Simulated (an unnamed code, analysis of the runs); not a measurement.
# From contact to tunnelling in a linear Y chain, part 4 of 4

Wanted: the passage from contact to tunnelling in a linear Y chain.

unnamed code; DFT PBE, plane waves, PAW; relaxation of a chain's period (the session's first sound run).

So far, conductance of the junction (G₀): step 4 (transmission, stretch of the bond -0.2 Å, k-mesh 1×1×4) 3.90; step 9 (stretch of the bond 1.8 Å) 1.05; step 11 (stretch of the bond 2.5 Å) 0.530; step 12 (stretch of the bond 3.3 Å) 0.195; step 13 (stretch of the bond 4.2 Å, k-mesh 1×1×3) 0.0507.

### Step 14. The series together

Times are for 4 threads of Intel Xeon Platinum 8259CL at 2.50GHz (Skylake/Cascade Lake), shared host. The runs compared:

| no. | stretch of the bond (Å) | conductance at 300 K (G₀) | time | memory (GiB) |
| --- | --- | --- | --- | --- |
| 1 | -0.2 | 3.897 | 63 s | 2.8 |
| 2 | 0.3 | 3.774 | 62 s | 2.8 |
| 3 | 0.7 | 2.955 | 63 s | 2.9 |
| 4 | 1.2 | 1.856 | 62 s | 2.9 |
| 5 | 1.8 | 1.055 | 64 s | 2.9 |
| 6 | 2.5 | 0.5297 | 76 s | 3.0 |
| 7 | 3.3 | 0.1946 | 73 s | 3.1 |
| 8 | 4.2 | 0.05068 | 68 s | 2.4 |

The runs together. Transmission against energy, zero at the Fermi level:

```
energy (eV)   -0.2    0.3    1.2    1.8     3.3      4.2
     -2.000  0.978  0.995  0.798  0.321  0.0168  0.00256
     -1.790  0.980  0.991  0.941  0.552  0.0402  0.00654
     -1.615  0.980  0.990  0.977  0.708  0.0747   0.0129
     -1.405  0.987  0.996  0.955  0.701  0.0875   0.0160
     -1.195  0.995  1.000  0.903  0.632  0.0816   0.0157
     -0.985  0.999  0.999  0.873  0.612  0.0873   0.0179
     -0.810  1.000  0.998  0.867  0.623  0.0998   0.0217
     -0.600  0.999  0.996  0.863  0.635   0.116   0.0271
     -0.390   2.81   2.58   1.06  0.686   0.128   0.0320
     -0.215   3.79   3.51   1.32  0.750   0.133   0.0343
     -0.005   3.90   3.78   1.87   1.06   0.191   0.0496
      0.205   3.88   3.72   1.74   1.15   0.315   0.0892
      0.415   3.83   3.62   1.60   1.18   0.504    0.169
      0.485   4.82   4.55   2.45   2.16   0.731    0.230
      0.520   4.80   4.56   2.54   1.90   0.631    0.225
      0.590   4.79   4.56   2.35   1.48   0.649    0.255
      0.730   5.76   5.42   2.77   1.49   0.721    0.324
      0.800   5.76   5.54   2.19   1.24   0.750    0.357
      0.940   5.80   5.59   1.74   1.18   0.796    0.416
      1.010   5.82   5.58   1.72   1.19   0.811    0.438
      1.115   5.84   5.45   1.67   1.18   0.818    0.459
      1.185   5.83   5.32   1.52   1.13   0.813    0.466
      1.395   3.68   2.97   1.10   1.03   0.776    0.462
      1.605   3.42   2.68   1.11   1.03   0.679    0.411
      1.815   2.44   1.95  0.969  0.876   0.744    0.563
```

### Step 15. Fit

This step: exponential fit of the tunnelling conductance (analysis of the runs above).

A straight line through the logarithm tests for exponential decay.

Conductance of the junction against stretch of one bond:

| stretch of one bond (Å) | conductance of the junction (G₀) |
| --- | --- |
| 1.800 | 1.05 |
| 2.500 | 0.530 |
| 3.300 | 0.195 |
| 4.200 | 0.0507 |

Least-squares line through the logarithm of the conductance of the junction (ln values against stretch of one bond). The fit:

| slope | intercept | r.m.s. residual | points |
| --- | --- | --- | --- |
| -1.27 | 2.446 | 0.1008 | 4 |

By hand, from the two widest gaps: β = ln(0.195 / 0.0507) / 0.9 Å = 1.49 per Å. With G ∝ exp(−2κd), κ = 0.747 Å⁻¹, and a flat barrier of ħ²κ²/2m = 3.81 eV·Å² × κ² = 2.13 eV would give it.

### Step 16. A varied input: output.transmission.reduced_basis = false

This step: DFT PBE, plane waves, PAW; transmission of a junction in a chain; changed: output.transmission.reduced_basis = false (unnamed code).

The atoms of the transmission run (1.2 Å) are kept and the input is varied, to see whether the result depends on it.

input.yaml

```yaml
crystal:
  lattice:
    - [7.5, 0.0, 0.0]
    - [0.0, 7.5, 0.0]
    - [0.0, 0.0, 37.0542936312]
  atoms:
    - { symbol: "Y", position: [0.5, 0.5, 0.0] }
    - { symbol: "Y", position: [0.5, 0.5, 0.080634591] }
    - { symbol: "Y", position: [0.5, 0.5, 0.161269182] }
    - { symbol: "Y", position: [0.5, 0.5, 0.241903772] }
    - { symbol: "Y", position: [0.5, 0.5, 0.322538363] }
    - { symbol: "Y", position: [0.5, 0.5, 0.403172954] }
    - { symbol: "Y", position: [0.5, 0.5, 0.516192455] }
    - { symbol: "Y", position: [0.5, 0.5, 0.596827046] }
    - { symbol: "Y", position: [0.5, 0.5, 0.677461637] }
    - { symbol: "Y", position: [0.5, 0.5, 0.758096228] }
    - { symbol: "Y", position: [0.5, 0.5, 0.838730818] }
    - { symbol: "Y", position: [0.5, 0.5, 0.919365409] }
kpoints:
  mp_grid: { grid: [1, 1, 4] }
scf:
  occupations: { method: fermi_dirac, width: 0.05 }
hamiltonian:
  xc: pbe
output:
  transmission:
    e_range: [-2, 2]
    de: 0.035
    kmesh: [1, 1]
    reduced_basis: false
    leads: [[11, 0]]
  dos: { projected: true, e_range: [-4, 3] }
  write_potential: true
  write_density: true
  volumetric_format: npy
```

Command:

```sh
$ dft run input.yaml --threads 4 --pin off --max-ram 8192MiB --backend cpu --events-out ev --progress --plain --runs-dir out
```

Numbers of over 12 decimals in the logs are rounded to 6 here.

What it wrote:

```text
[...]
Crystal: 12 atoms, lattice volume = 2084.304 Å³
Basis set: ecut = 420 eV, 40755 PW (Γ)
Bands: 80, of which v1, the nominal top of the filled ones, is band 66 counted from 1 (65 counted from 0)
Symmetry: 16 space group operations
[...]
k-points: 3 of 4
[...]
SCF iter   1: F=—  HF=-46150.108946 eV  |F-HF|=—  |Δ(HF+E_count)|=         —  Δρ=5.74e-3  dr2=2.11e0  ethr=1.77e-3  ⟨swp⟩=6.7  Hψ=835  notcnv=0
[...]
SCF iter  11: F=-46149.991131 eV  HF=-46149.991131 eV  |F-HF|=1.78e-8  |Δ(HF+E_count)|=   6.06e-8  Δρ=7.35e-7  dr2=3.78e-8  ethr=7.58e-11  ⟨swp⟩=16.3  Hψ=797  notcnv=0
SCF 1 converged in 11 iterations: F = -46149.991131 eV  dr2 = 3.78e-8
[...]
transmission: 8 of 59 steps passed
transmission: 12 of 59 steps passed
[...]
transmission: 59 of 59 steps passed
[...]
SCF converged after 11 iterations
Free energy (F): -46149.991131 eV
[...]
Internal energy: -46149.714306 eV  (E = F + TS)
E sigma→0 (E₀):  -46149.852718 eV
Entropy (-TS):   -0.276825 eV (-23.069 meV/atom)
Fermi energy:    -0.464086 eV
[...]
--- Band table (eV) ---
  k-point 0: bands = [... 62 lower, -0.5684, -0.5149, -0.5149, -0.4988, -0.4717, -0.3874, -0.3874, -0.3869, ... 10 higher]
  k-point 1: bands = [... 62 lower, -0.6750, -0.5863, -0.5510, -0.5510, -0.4002, -0.3462, -0.3462, -0.2597, ... 10 higher]
  k-point 2: bands = [... 62 lower, -0.6881, -0.6077, -0.5836, -0.5836, -0.3450, -0.3066, -0.3066, -0.2323, ... 10 higher]
--- Transmission ---
  basis      : 497 plane waves across, 59 finite elements along
  points     : 1, standing for a mesh of 1 x 1
[...]
filled         : 17.1 meV over the level at which it is neutral
    channels       : 4.000000e0 a spin
[...]
junction   : crystal 0 to crystal 0, -1.49 to 32.57 Å
    transmission   : 1.873460e0 a spin
    conductance    : 2.5561e14 S/m² at 300 K (2.5546e14 on every other energy)
[...]
resistance     : 2.0973e-3 Ω µm² beyond half of each lead's own
```

It took 5.1 min on 4 threads of Intel Xeon Platinum 8259CL at 2.50GHz (Skylake/Cascade Lake), shared host; peak memory 3.4 GiB.

This step gave:

* energy at zero smearing: -46149.8527 eV
* transmission at the energy nearest the Fermi level, one spin: 1.873
* step of the lead's Hamiltonian: 27.4 meV
* conductance of the junction: 1.856 G₀

Table of transmission, one spin by energy, zero at the Fermi level:

energy (eV), transmission, one spin and a bar from the least value:
```
   -2.000       0.80 
   -1.790       0.94 ##
   -1.615       0.98 ###
   -1.405       0.96 ##
   -1.195       0.90 ##
   -0.985       0.87 #
   -0.810       0.87 #
   -0.600       0.86 #
   -0.390       1.06 ####
   -0.215       1.32 ########
   -0.005       1.87 ################
    0.030       1.88 ################
    0.205       1.74 ##############
    0.415       1.60 ############
    0.520       2.54 ###########################
    0.590       2.35 ########################
    0.730       2.77 ##############################
    0.800       2.19 #####################
    1.010       1.72 ##############
    1.185       1.52 ###########
    1.395       1.10 #####
    1.605       1.11 #####
    1.815       0.97 ###
```

It took 5.1 min against 62 s for the run it varies, and the conductance is 1.86 G₀ against 1.86 G₀.

The transmission at the energy nearest the Fermi level, one spin, channels at the energy nearest the Fermi level, one spin, step of the lead's Hamiltonian and conductance of the lead as this run defines it stay within 0.2 % plus 0.001 of the run it varies.

### Step 17. A varied input

This step: DFT PBE, plane waves, PAW; transmission of a junction in a chain; changed: output.transmission.leads = [[0, 6], [1, 11]], scf.max_iter = 80 (unnamed code).

The input of the transmission run (1.2 Å) is made doubtful on purpose.

input.yaml: that of step 16 with these lines changed.

```diff
@@ -22,2 +22,3 @@
   occupations: { method: fermi_dirac, width: 0.05 }
+  max_iter: 80
 hamiltonian:
@@ -29,4 +30,4 @@
     kmesh: [1, 1]
-    reduced_basis: false
-    leads: [[11, 0]]
+    reduced_basis: true
+    leads: [[0, 6], [1, 11]]
   dos: { projected: true, e_range: [-4, 3] }
```

What it wrote:

```text
Error: inconsistent input (output.transmission.leads, crystal): the periods of the leads [6, 0] and [11, 1] meet, or the projector sphere of an atom reaches both: name sites farther apart, or add layers.
List the leads and leave barriers out. Name each by two sites of one ion a step apart, counted from 0. A search, which can't tell a lead from a barrier or a film with its gap, finds:
  [11, 0]  Y1, period 2.9879 Å from a height of 32.57 Å
```

It took 0.09 s on 4 threads; peak memory 0.12 GiB.

The input was rejected at the start.

The program's message: “Error: inconsistent input (output.transmission.leads, crystal): the periods of the leads [6, 0] and [11, 1] meet, or the projector sphere of an atom reaches both: name sites farther apart, or add laye …”

The change that led to it: output.transmission.leads = [[0, 6], [1, 11]].

### Step 18. What came out

- conductance, bond stretched by -0.2 Å: 3.90 G₀
- conductance, bond stretched by 0.3 Å: 3.77 G₀
- conductance, bond stretched by 0.7 Å: 2.95 G₀
- conductance, bond stretched by 1.2 Å: 1.86 G₀
- conductance, bond stretched by 1.8 Å: 1.05 G₀
- conductance, bond stretched by 2.5 Å: 0.530 G₀
- conductance, bond stretched by 3.3 Å: 0.195 G₀
- conductance, bond stretched by 4.2 Å: 0.0507 G₀
- mean slope of −ln G over the 4 widest gaps: 1.27 per Å, one decade in 1.81 Å

In words: The conductance falls from 3.90 G₀ to 0.0507 G₀ as the bond goes from -0.2 to 4.2 Å of stretch. The fit over the 4 widest gaps begins near contact or bends, so its slope of 1.27 per Å is a mean and no vacuum decay constant. The other bonds were kept at the relaxed length, so the jump to contact of a real chain is absent. Transport is coherent and elastic here: the atoms are frozen, so scattering by vibrations plays no part. In 6 runs the program finds the step of the lead's Hamiltonian too large, so longer leads may change the transmission. One term of the program's error estimate for a conductance, of a junction or of the perfect wire, reaches 17 % in this session. A junction with open d shells ran without spin, and none was tried there; atoms at the junction may want a moment. The lead's cell of one atom keeps the chain straight and evenly spaced; a zigzag or dimerised form may lie lower.

[Logs are printed without paths, hosts, clocks, repeated set-up lines and the standing remarks that a program may print on its own settings, such as how far it seeks lower states.]

[Hosts, paths, dates, database ids (printed as entryN), source tags and the programs' standing remarks are cut or masked in the printed files.]
